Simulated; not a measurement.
# Transmission past a defect: (2,2) C nanotube, N in place of one C

What does the defect do to the conductance?

Main program and level: unnamed code; DFT PBE, plane waves, PAW; relaxation of a wire's period, in the first sound run; inputs show where later runs differ.

**1. The structure**

The cell holds 8 atoms: 8 C. Cell: a = 9.512 Å, b = 9.512 Å, c = 2.460 Å, α = 90.0°, β = 90.0°, γ = 90.0°. Vacuum lies along a and b. The structure's axis is c.

**2. Relaxing the period**

Band widths follow the bond lengths, so the wire is relaxed first. The atoms and the third cell vector are free; the box across stays fixed as vacuum. A Fermi-Dirac smearing is set since the result may be a metal. The pressure printed is a third of the stress's trace over the whole box, vacuum included; only the stress along the axis is relaxed.

Contents of input.yaml:

```yaml
crystal:
  lattice:
    - [9.512, 0.0, 0.0]
    - [0.0, 9.512, 0.0]
    - [0.0, 0.0, 2.4595121467]
  atoms:
    - { symbol: C, position: [0.571278403, 0.623457807, 0.0] }
    - { symbol: C, position: [0.642556795, 0.500000012, 0.0] }
    - { symbol: C, position: [0.376542217, 0.571278403, 0.5] }
    - { symbol: C, position: [0.500000012, 0.642556795, 0.5] }
    - { symbol: C, position: [0.500000012, 0.35744323, 0.5] }
    - { symbol: C, position: [0.623457807, 0.428721621, 0.5] }
    - { symbol: C, position: [0.35744323, 0.500000012, 0.0] }
    - { symbol: C, position: [0.428721621, 0.376542217, 0.0] }
kpoints:
  mp_grid: { grid: [1, 1, 33] }
scf:
  occupations: { method: fermi_dirac, width: 0.05 }
hamiltonian:
  xc: pbe
relax:
  cell: { fix: [a, b, alpha, beta, gamma] }
  max_steps: 60
```

On the command line:

```sh
$ dft run input.yaml --threads 8 --pin off --max-ram 16384MiB --backend cpu --events-out ev --progress --plain --runs-dir out
```

Numbers of over 12 decimals in the logs are rounded to 6 here.

What it wrote:

```text
Engine: dft, aarch64-unknown-linux-gnu
Pseudopotentials: kind: paw
Pseudopotential: C, paw, valence charge 4, recommended cutoff 420 eV (normal), C.paw
Functional definition: PBE
  parameter kappa = 0.804
  parameter beta = 0.066725
  exchange = pbe_x(kappa = kappa, mu = beta*pi^2/3)
  correlation = pbe_c(beta = beta)
Crystal: 8 atoms, lattice volume = 222.532 Å³
Basis set: ecut = 420 eV, 4313 PW (Γ), exchange–correlation on 128×128×36 points (8 copies of the dense FFT grid, shifted against one another)
Bands: 24, of which v1, the nominal top of the filled ones, is band 16 counted from 1 (15 counted from 0)
Symmetry: 8 space group operations
Space group: P42/m (ITA 84), of the structure as read, at distance tolerance 6.1e-5 Å
k-points: 17 of 33
Non-local potential: C, projectors of the file, l = 0: 2, l = 1: 2, l = 2: 1
PAW form: soft (Blöchl's): semilocal exchange-correlation on the pseudo side does not see the compensation charge
PAW one-centre angular grid: C, 110 points (default); XC on 64 Gauss nodes
Initial density: superposition of atomic densities (neutral atoms: chi_scale 0, normalization atom), corrected by the library's trained network
Initial wavefunctions: pseudopotential atomic-orbital guess
Functional: x = pbe(κ = 0.804, μ = 0.219515), c = pbe(β = 0.066725)
SCF iter   1: F=—  HF=-1997.910842 eV  |F-HF|=—  |Δ(HF+E_count)|=         —  Δρ=7.48e-3  dr2=6.67e-2  ethr=1.77e-3  ⟨swp⟩=8.4  Hψ=2596  notcnv=0  defer=2
preconditioner: auto → LDOS  [metal: Δε(μ)=0.048 eV  Ē_g=13.894 eV  σ=0.050 eV  W_gap=0.23  n_scr=24 (ndim 8)  ℏωp=14.1 eV  f_vac=0.648  D(μ)=4.13/eV (n_scr^D=20)  β→1.0]
SCF iter   2: F=—  HF=-1997.931699 eV  |F-HF|=—  |Δ(HF+E_count)|=   2.09e-2  Δρ=1.84e-3  dr2=6.65e-3  ethr=2.08e-4  ⟨swp⟩=3.9  Hψ=984  notcnv=0  defer=43
SCF iter   3: F=—  HF=-1997.931916 eV  |F-HF|=—  |Δ(HF+E_count)|=   2.17e-4  Δρ=9.83e-4  dr2=4.31e-3  ethr=2.08e-5  ⟨swp⟩=2.3  Hψ=732  notcnv=0  defer=43
SCF iter   4: F=—  HF=-1997.931031 eV  |F-HF|=—  |Δ(HF+E_count)|=   8.85e-4  Δρ=3.49e-4  dr2=3.02e-4  ethr=1.35e-5  ⟨swp⟩=2.2  Hψ=597  notcnv=0  defer=43
SCF iter   5: F=—  HF=-1997.931024 eV  |F-HF|=—  |Δ(HF+E_count)|=   6.82e-6  Δρ=1.18e-4  dr2=5.83e-5  ethr=9.45e-7  ⟨swp⟩=2.5  Hψ=656  notcnv=0  defer=43
SCF iter   6: F=—  HF=-1997.931209 eV  |F-HF|=—  |Δ(HF+E_count)|=   1.85e-4  Δρ=2.31e-5  dr2=2.00e-6  ethr=1.82e-7  ⟨swp⟩=2.4  Hψ=642  notcnv=0  defer=43
SCF iter   7: F=-1997.931209 eV  HF=-1997.931209 eV  |F-HF|=3.82e-8  |Δ(HF+E_count)|=   1.36e-7  Δρ=3.46e-6  dr2=4.25e-8  ethr=3.13e-10  ⟨swp⟩=4.0  Hψ=1907  notcnv=0
SCF 1 converged in 7 iterations: F = -1997.931209 eV  dr2 = 4.25e-8
  greatest PAW one-centre occupation: 0.686 electrons in one spin orbital (limit 2), on the C atom at site 6 (counted from 0), in its partial waves of l = 0
relax step   1: F+E_penalty+E_count = -1997.93120887 eV  Δ(F+E_penalty+E_count) = +0.000e0 eV  max|allowed force component| = 2.184e0 eV/Å  Δτ_max = 0.0000 Å  P = +11.259 GPa  Ω = 222.532 Å³  fix = [a, b, alpha, beta, gamma]  reactions: a +8.410, b +8.410 GPa  (7 SCF iters, dr2 threshold 1.00e-7 eV, accepted)
Crystal: 8 atoms, lattice volume = 228.277 Å³
Basis set: ecut = 420 eV, 4441 PW (Γ), exchange–correlation on 128×128×36 points (8 copies of the dense FFT grid, shifted against one another)
Initial density: handed on by an earlier stage of this run
Initial wavefunctions: those handed on with the density
iter 1 solved again at ethr=1.44e-3 eV; its pass at ethr=3.10e-3 eV (dr2=4.61e-1 eV) is discarded
SCF iter   1: F=—  HF=-1998.874471 eV  |F-HF|=—  |Δ(HF+E_count)|=         —  Δρ=1.24e-2  dr2=4.40e-1  ethr=1.44e-3  ⟨swp⟩=1.2  Hψ=2217  notcnv=0
preconditioner: auto → LDOS  [metal: Δε(μ)=0.015 eV  Ē_g=13.067 eV  σ=0.050 eV  W_gap=0.07  n_scr=24 (ndim 8)  ℏωp=13.9 eV  f_vac=0.646  D(μ)=3.65/eV (n_scr^D=20)  β→1.0]
SCF iter   2: F=—  HF=-1998.802493 eV  |F-HF|=—  |Δ(HF+E_count)|=   7.20e-2  Δρ=8.65e-3  dr2=1.99e-1  ethr=1.38e-3  ⟨swp⟩=2.9  Hψ=801  notcnv=0
SCF iter   3: F=—  HF=-1998.761347 eV  |F-HF|=—  |Δ(HF+E_count)|=   4.11e-2  Δρ=1.80e-3  dr2=1.38e-2  ethr=6.22e-4  ⟨swp⟩=2.5  Hψ=791  notcnv=0  defer=24
SCF iter   4: F=—  HF=-1998.759846 eV  |F-HF|=—  |Δ(HF+E_count)|=   1.50e-3  Δρ=4.96e-4  dr2=1.28e-3  ethr=4.31e-5  ⟨swp⟩=2.1  Hψ=704  notcnv=0  defer=24
SCF iter   5: F=—  HF=-1998.759586 eV  |F-HF|=—  |Δ(HF+E_count)|=   2.60e-4  Δρ=1.01e-4  dr2=5.00e-5  ethr=4.00e-6  ⟨swp⟩=2.2  Hψ=741  notcnv=0  defer=24
SCF iter   6: F=—  HF=-1998.759751 eV  |F-HF|=—  |Δ(HF+E_count)|=   1.65e-4  Δρ=2.24e-5  dr2=1.73e-6  ethr=1.56e-7  ⟨swp⟩=2.2  Hψ=663  notcnv=0  defer=24
SCF iter   7: F=-1998.759752 eV  HF=-1998.759751 eV  |F-HF|=1.27e-7  |Δ(HF+E_count)|=   5.45e-7  Δρ=4.95e-6  dr2=2.55e-8  ethr=2.50e-9  ⟨swp⟩=5.0  Hψ=1521  notcnv=0
SCF 2 converged in 7 iterations: F = -1998.759752 eV  dr2 = 2.55e-8
  greatest PAW one-centre occupation: 0.670 electrons in one spin orbital (limit 2), on the C atom at site 7 (counted from 0), in its partial waves of l = 0
relax step   2: F+E_penalty+E_count = -1998.75975153 eV  Δ(F+E_penalty+E_count) = -8.285e-1 eV  max|allowed force component| = 8.440e-1 eV/Å  Δτ_max = 0.0356 Å  P = +4.146 GPa  Ω = 228.277 Å³  energy of the carried Pulay correction = -5.774e-3 eV  fix = [a, b, alpha, beta, gamma]  reactions: a +2.988, b +2.988 GPa  (7 SCF iters, dr2 threshold 8.00e-7 eV, accepted)
Crystal: 8 atoms, lattice volume = 231.638 Å³
Basis set: ecut = 420 eV, 4537 PW (Γ), exchange–correlation on 128×128×36 points (8 copies of the dense FFT grid, shifted against one another)
iter 1 solved again at ethr=3.68e-4 eV; its pass at ethr=3.10e-3 eV (dr2=1.18e-1 eV) is discarded
SCF iter   1: F=—  HF=-1998.949224 eV  |F-HF|=—  |Δ(HF+E_count)|=         —  Δρ=6.41e-3  dr2=1.14e-1  ethr=3.68e-4  ⟨swp⟩=1.8  Hψ=2060  notcnv=0
preconditioner: auto → LDOS  [metal: Δε(μ)=0.026 eV  Ē_g=12.954 eV  σ=0.050 eV  W_gap=0.13  n_scr=24 (ndim 8)  ℏωp=13.8 eV  f_vac=0.642  D(μ)=4.26/eV (n_scr^D=20)  β→1.0]
SCF iter   2: F=—  HF=-1998.931478 eV  |F-HF|=—  |Δ(HF+E_count)|=   1.77e-2  Δρ=4.67e-3  dr2=5.98e-2  ethr=3.55e-4  ⟨swp⟩=3.2  Hψ=838  notcnv=0
SCF iter   3: F=—  HF=-1998.919719 eV  |F-HF|=—  |Δ(HF+E_count)|=   1.18e-2  Δρ=9.62e-4  dr2=3.87e-3  ethr=1.87e-4  ⟨swp⟩=2.3  Hψ=740  notcnv=0
SCF iter   4: F=—  HF=-1998.919313 eV  |F-HF|=—  |Δ(HF+E_count)|=   4.05e-4  Δρ=2.79e-4  dr2=3.76e-4  ethr=1.21e-5  ⟨swp⟩=2.1  Hψ=759  notcnv=0
SCF iter   5: F=—  HF=-1998.919458 eV  |F-HF|=—  |Δ(HF+E_count)|=   1.45e-4  Δρ=5.96e-5  dr2=2.05e-5  ethr=1.18e-6  ⟨swp⟩=2.2  Hψ=816  notcnv=0  defer=1
[...]
relax step  29: F+E_penalty+E_count = -1998.93764846 eV  Δ(F+E_penalty+E_count) = +4.028e-4 eV  max|allowed force component| = 6.191e-2 eV/Å  Δτ_max = 0.0734 Å  P = -0.284 GPa  Ω = 233.449 Å³  energy of the carried Pulay correction = -1.085e-2 eV  fix = [a, b, alpha, beta, gamma]  (9 SCF iters, rejected (line search))
relax step  30: F+E_penalty+E_count = -1998.93824572 eV  Δ(F+E_penalty+E_count) = -1.945e-4 eV  max|allowed force component| = 1.010e-2 eV/Å  Δτ_max = 0.0306 Å  P = -0.001 GPa  Ω = 233.315 Å³  energy of the carried Pulay correction = -1.072e-2 eV  fix = [a, b, alpha, beta, gamma]  reactions: a -0.030, b -0.030 GPa  (9 SCF iters, accepted)
relax step  31: F+E_penalty+E_count = -1998.93823144 eV  Δ(F+E_penalty+E_count) = +1.428e-5 eV  max|allowed force component| = 2.691e-2 eV/Å  Δτ_max = 0.0365 Å  P = -0.140 GPa  Ω = 233.402 Å³  energy of the carried Pulay correction = -1.080e-2 eV  fix = [a, b, alpha, beta, gamma]  reactions: a -0.156, b -0.156 GPa  (8 SCF iters, dr2 threshold 7.86e-9 eV, accepted)
relax step  32: F+E_penalty+E_count = -1998.93842139 eV  Δ(F+E_penalty+E_count) = -1.899e-4 eV  max|allowed force component| = 1.163e-2 eV/Å  Δτ_max = 0.0031 Å  P = -0.059 GPa  Ω = 233.319 Å³  energy of the carried Pulay correction = -1.072e-2 eV  fix = [a, b, alpha, beta, gamma]  reactions: a -0.089, b -0.089 GPa  (6 SCF iters, dr2 threshold 4.52e-8 eV, accepted)
relax step  33: F+E_penalty+E_count = -1998.93840624 eV  Δ(F+E_penalty+E_count) = +1.514e-5 eV  max|allowed force component| = 1.409e-3 eV/Å  Δτ_max = 0.0046 Å  P = -0.043 GPa  Ω = 233.365 Å³  energy of the carried Pulay correction = -1.077e-2 eV  fix = [a, b, alpha, beta, gamma]  reactions: a -0.062, b -0.062 GPa  (6 SCF iters, dr2 threshold 8.45e-9 eV, accepted)
relax step  34: F+E_penalty+E_count = -1998.95610593 eV  Δ(F+E_penalty+E_count) = -1.770e-2 eV  max|allowed force component| = 7.126e-3 eV/Å  Δτ_max = 0.0000 Å  P = +0.076 GPa  Ω = 233.365 Å³  fix = [a, b, alpha, beta, gamma]  reactions: a +0.009, b +0.009 GPa  stress off target by 2.12e-1 GPa on what of the cell is left free  SCF on the basis re-selected at this cell (its energy is not comparable with the rows above)  (6 SCF iters)
relax step  35: F+E_penalty+E_count = -1998.95598616 eV  Δ(F+E_penalty+E_count) = +1.198e-4 eV  max|allowed force component| = 2.069e-2 eV/Å  Δτ_max = 0.0491 Å  P = -0.088 GPa  Ω = 233.666 Å³  energy of the carried Pulay correction = -3.355e-4 eV  fix = [a, b, alpha, beta, gamma]  reactions: a -0.090, b -0.090 GPa  (7 SCF iters, dr2 threshold 1.12e-7 eV, accepted)
relax step  36: F+E_penalty+E_count = -1998.95594704 eV  Δ(F+E_penalty+E_count) = +3.912e-5 eV  max|allowed force component| = 1.169e-2 eV/Å  Δτ_max = 0.0285 Å  P = +0.015 GPa  Ω = 233.709 Å³  energy of the carried Pulay correction = -3.834e-4 eV  fix = [a, b, alpha, beta, gamma]  reactions: a +0.031, b +0.031 GPa  (7 SCF iters, dr2 threshold 2.67e-8 eV, accepted)
relax step  37: F+E_penalty+E_count = -1998.95607064 eV  Δ(F+E_penalty+E_count) = -1.236e-4 eV  max|allowed force component| = 3.636e-3 eV/Å  Δτ_max = 0.0131 Å  P = -0.005 GPa  Ω = 233.647 Å³  energy of the carried Pulay correction = -3.140e-4 eV  fix = [a, b, alpha, beta, gamma]  reactions: a -0.007, b -0.007 GPa  (7 SCF iters, dr2 threshold 8.54e-9 eV, accepted)
iter 1 solved again at ethr=1.23e-7 eV; its pass at ethr=3.10e-3 eV (dr2=3.95e-5 eV) is discarded
SCF iter   1: F=—  HF=-1998.956084 eV  |F-HF|=—  |Δ(HF+E_count)|=         —  Δρ=4.55e-6  dr2=6.97e-9  ethr=1.23e-7  ⟨swp⟩=4.2  Hψ=3843  notcnv=0
eigensolver tolerance schedule: the retry pair's looser diagonalisation over-reported the residual by 5665.82 of it (diagonalisation noise at 0.29 of the residual, at the tolerance the schedule requests for it); recorded, not acted on — ethr = c·dr2/N_el stays at c = 1.0e-1
preconditioner: auto → LDOS  [metal: Δε(μ)=0.027 eV  Ē_g=13.026 eV  σ=0.050 eV  W_gap=0.13  n_scr=24 (ndim 8)  ℏωp=13.7 eV  f_vac=0.641  D(μ)=3.46/eV (n_scr^D=20)  β→1.0]
SCF iter   2: F=—  HF=-1998.956286 eV  |F-HF|=—  |Δ(HF+E_count)|=   2.02e-4  Δρ=1.10e-6  dr2=1.33e-9  ethr=2.18e-11  ⟨swp⟩=3.6  Hψ=1004  notcnv=0
SCF iter   3: F=—  HF=-1998.956286 eV  |F-HF|=—  |Δ(HF+E_count)|=   1.54e-9  Δρ=3.51e-7  dr2=1.42e-10  ethr=4.17e-12  ⟨swp⟩=2.1  Hψ=682  notcnv=0
SCF iter   4: F=-1998.956286 eV  HF=-1998.956286 eV  |F-HF|=3.21e-11  |Δ(HF+E_count)|=  5.48e-10  Δρ=1.60e-7  dr2=7.61e-11  ethr=1.00e-12  ⟨swp⟩=5.0  Hψ=1485  notcnv=0
SCF 38 converged in 4 iterations: F = -1998.956286 eV  dr2 = 7.61e-11
relax step  38: F+E_penalty+E_count = -1998.95628565 eV  Δ(F+E_penalty+E_count) = -2.150e-4 eV  max|allowed force component| = 3.612e-3 eV/Å  Δτ_max = 0.0000 Å  P = -0.005 GPa  Ω = 233.647 Å³  fix = [a, b, alpha, beta, gamma]  reactions: a -0.008, b -0.008 GPa  stress off target by 2.99e-4 GPa on what of the cell is left free  SCF on the basis re-selected at this cell (its energy is not comparable with the rows above)  (4 SCF iters)
basis re-selected at this cell: Δ(F+E_penalty+E_count) = -2.150e-4 eV, ΔP = +0.000 GPa vs the last step (what re-selecting the basis moved, of the pressure what is left beyond the Pulay correction that the steps carried, after the strain that the cell walked since its last selection, with what the two solves' SCF thresholds leave and, on support functions, any second-order correction that the steps lacked; it is no m [...]
SCF converged after 4 iterations
Free energy (F): -1998.956286 eV
Harris-Foulkes:  -1998.956286 eV  (|F-HF|=3.21e-11)
Internal energy: -1998.929612 eV  (E = F + TS)
E sigma→0 (E₀):  -1998.942949 eV
Entropy (-TS):   -0.026674 eV (-3.334 meV/atom)
Fermi energy:    -0.938375 eV
--- Per-component energies (eV) ---
  E_band       = -319.327797
  E_kinetic    = 720.549902
  E_local      = -6283.096190  (includes V_loc(G=0)·N_el)
  E_nonlocal   = 216.835891
  E_hartree    = 2775.002820
  E_xc         = -380.327771
  E_vxc        = -470.708727  (∫ρ·V_xc dr)
  E_paw        = -793.539364  (= ΣΔE_a)
  E_vpaw       = -52.914028  (= ΣTr[D̂ρ^β])
  E_aug_tail   = 0.000062  (compensation charges beyond the density's cutoff)
  E_ewald      = 1745.645038
  E_smearing   = -0.026674  (= −TS)
  E_closure    = 0.000000  (closes the sum)
  Σ components = -1998.956286   (vs F -1998.956286, Δ=0.00e0)
--- Forces (eV/Å), atoms counted from 1 ---
  atom   1  C      0.00087481     0.00108152     0.00000000
  atom   2  C     -0.00361247     0.00065358     0.00000000
  atom   3  C     -0.00108152     0.00087481     0.00000000
  atom   4  C     -0.00065358    -0.00361247     0.00000000
  atom   5  C      0.00065358     0.00361247     0.00000000
  atom   6  C      0.00108152    -0.00087481     0.00000000
  atom   7  C      0.00361247    -0.00065358     0.00000000
  atom   8  C     -0.00087481    -0.00108152     0.00000000
  max |Σ_I F_I| component: 2.17e-19 eV/Å
--- Stress (GPa, compression-positive) ---
       -0.007841      -0.000000       0.000000
        0.000000      -0.007841       0.000000
        0.000000       0.000000      -0.000299
  P = ⅓ Tr σ = -0.0053 GPa (-0.053 kbar)
--- Relaxed structure (36 steps of the walk, 30 accepted, 2 SCFs on fresh bases) ---
  F+E_penalty+E_count = -1998.95628565 eV   max|allowed force component| = 3.612e-3 eV/Å   (the final SCF, on the basis selected at the relaxed cell)
  cell:  # Å, volume = 233.6468 Å³
    - [9.512, 0, 0.0]
    - [0, 9.512, 0.0]
    - [0.0, 0.0, 2.582356]
  atoms:
    - { symbol: C, position: [0.623207, 0.582077, 0.0] }
    - { symbol: C, position: [0.634051, 0.436873, 0.0] }
    - { symbol: C, position: [0.417923, 0.623207, 0.5] }
    - { symbol: C, position: [0.563127, 0.634051, 0.5] }
    - { symbol: C, position: [0.436873, 0.365949, 0.5] }
    - { symbol: C, position: [0.582077, 0.376793, 0.5] }
    - { symbol: C, position: [0.365949, 0.563127, 0.0] }
    - { symbol: C, position: [0.376793, 0.417923, 0.0] }
```

Wall time 25 s (8 threads of Arm Neoverse V2, shared host); peak memory 0.66 GiB; 2.8 min of CPU time.

The steps of the relaxation (22 of 38):

| step | energy less that of the first step (eV) | largest force component (eV/Å) | pressure (GPa) | volume (Å³) |
| --- | --- | --- | --- | --- |
| 1 | 0.0000 | 2.1842 | 11.26 | 222.53 |
| 3 | -0.9882 | 0.2639 | 0.54 | 231.64 |
| 5 | -0.9963 | 0.0970 | -0.10 | 234.06 |
| 6 | -0.9991 | 0.0163 | -0.04 | 233.39 |
| 8 | -1.0000 | 0.0105 | -0.03 | 233.34 |
| 10 | -1.0008 | 0.0352 | 0.09 | 233.18 |
| 12 | -1.0014 | 0.0137 | -0.03 | 233.44 |
| 13 | -1.0021 | 0.0408 | -0.18 | 233.45 |
| 15 | -1.0030 | 0.0357 | -0.14 | 233.33 |
| 17 | -1.0045 | 0.0459 | -0.18 | 233.32 |
| 19 | -1.0052 | 0.0396 | 0.03 | 233.40 |
| 20 | -1.0057 | 0.0581 | -0.26 | 233.34 |
| 22 | -1.0062 | 0.0125 | -0.06 | 233.35 |
| 24 | -0.9949 | 0.3431 | 0.77 | 232.59 |
| 26 | -1.0066 | 0.0138 | -0.05 | 233.33 |
| 27 | -1.0063 | 0.0685 | -0.28 | 233.31 |
| 29 | -1.0064 | 0.0619 | -0.28 | 233.45 |
| 31 | -1.0070 | 0.0269 | -0.14 | 233.40 |
| 33 | -1.0072 | 0.0014 | -0.04 | 233.37 |
| 34* | -1.0249 | 0.0071 | 0.08 | 233.37 |
| 36 | -1.0247 | 0.0117 | 0.01 | 233.71 |
| 38* | -1.0251 | 0.0036 | -0.01 | 233.65 |

Relaxation steps marked * repeat the geometry before them on a plane-wave basis chosen anew for their cell, so energy and pressure can jump there. Other such steps can lie between the rows shown. Relaxation steps 9, 11, 23, 24, 27, 29 were tried and not accepted.

Forces are held to the 8 operations that the run works with; a distortion that breaks them can't arise in this run.

| cell as run | before | after | change |
| --- | --- | --- | --- |
| c (Å) | 2.460 | 2.582 | +5.0 % |

The atoms that moved most (Å, along periodic axes as changes of fractional coordinates times the final cell, across vacuum about the mean position):

| atom | dx | dy | dz | length |
| --- | --- | --- | --- | --- |
| C3 | 0.394 | 0.494 | 0.000 | 0.632 |
| C1 | 0.494 | -0.394 | 0.000 | 0.632 |
| C8 | -0.494 | 0.394 | 0.000 | 0.632 |
| C6 | -0.394 | -0.494 | 0.000 | 0.632 |
| C4 | 0.600 | -0.081 | 0.000 | 0.606 |
| C7 | 0.081 | 0.600 | 0.000 | 0.606 |
| C2 | -0.081 | -0.600 | 0.000 | 0.606 |
| C5 | -0.600 | 0.081 | 0.000 | 0.606 |

Numbers from this step:

```
energy at zero smearing    : -1998.9429 eV
cell length along the wire : 2.582 Å
```

The cell's length comes to 2.582 Å with spin left out.

[end of part 1 of 4]

[Logs are printed without paths, hosts, clocks, repeated set-up lines and the standing remarks that a program may print on its own settings, such as how far it seeks lower states.]

[Hosts, paths, dates, database ids (printed as entryN), source tags and the programs' standing remarks are cut or masked in the printed files.]
